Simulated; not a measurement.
Records of electronic-structure calculations.

```cif
data_mo
_symmetry_space_group_name_H-M 'P 1'
_symmetry_Int_Tables_number 1
_cell_length_a 7.5000
_cell_length_b 7.5000
_cell_length_c 4.6703
_cell_angle_alpha 90.000
_cell_angle_beta 90.000
_cell_angle_gamma 90.000
_cell_volume 262.71
loop_
_atom_site_label
_atom_site_type_symbol
_atom_site_fract_x
_atom_site_fract_y
_atom_site_fract_z
_atom_site_occupancy
Mo1 Mo 0.50000 0.50000 0.00000 1
Mo2 Mo 0.50000 0.50000 0.50000 1
_calc_subject 'Stretching the linear Mo chain, moments started antiparallel'
_calc_method 'DFT PBE, plane waves, PAW; relaxation of a chain's period (and 2 further levels or steps)'
_calc_program 'unnamed code'
_calc_settings_of_one_run 'cutoff 420 eV, 1×1×14 k-mesh, Fermi-Dirac occupations, smearing width 0.05 eV, collinear spin, starting moments 3 -3 μB'
_calc_cost '11 runs, 8.2 min in all on 4 threads of Arm Neoverse V2, shared host (the runs of this entry)'
_calc_notes 'The run is spin-polarised, with a total moment of 0.00 μB a cell (absolute 5.75). Values taken over the cell’s volume include its vacuum. No search over magnetic orders was made; another may lie lower.'
_calc_relaxed_cell_length '4.670 Å'
_calc_conductance_at_period_x_0p88 '3.01 G₀'
_calc_conductance_at_period_x_1p0 '2.60 G₀'
_calc_conductance_at_period_x_1p13 '1.8e-7 G₀'
_calc_conductance_at_period_x_1p3 '4.9e-7 G₀'
_calc_absolute_moment_at_period_x_0p88 '3.03 μB'
_calc_absolute_moment_at_period_x_1p0 '5.71 μB'
_calc_absolute_moment_at_period_x_1p3 '9.48 μB'
```

[Logs are printed without paths, hosts, clocks, repeated set-up lines and the standing remarks that a program may print on its own settings, such as how far it seeks lower states.]

[Hosts, paths, dates, database ids (printed as entryN), source tags and the programs' standing remarks are cut or masked in the printed files.]
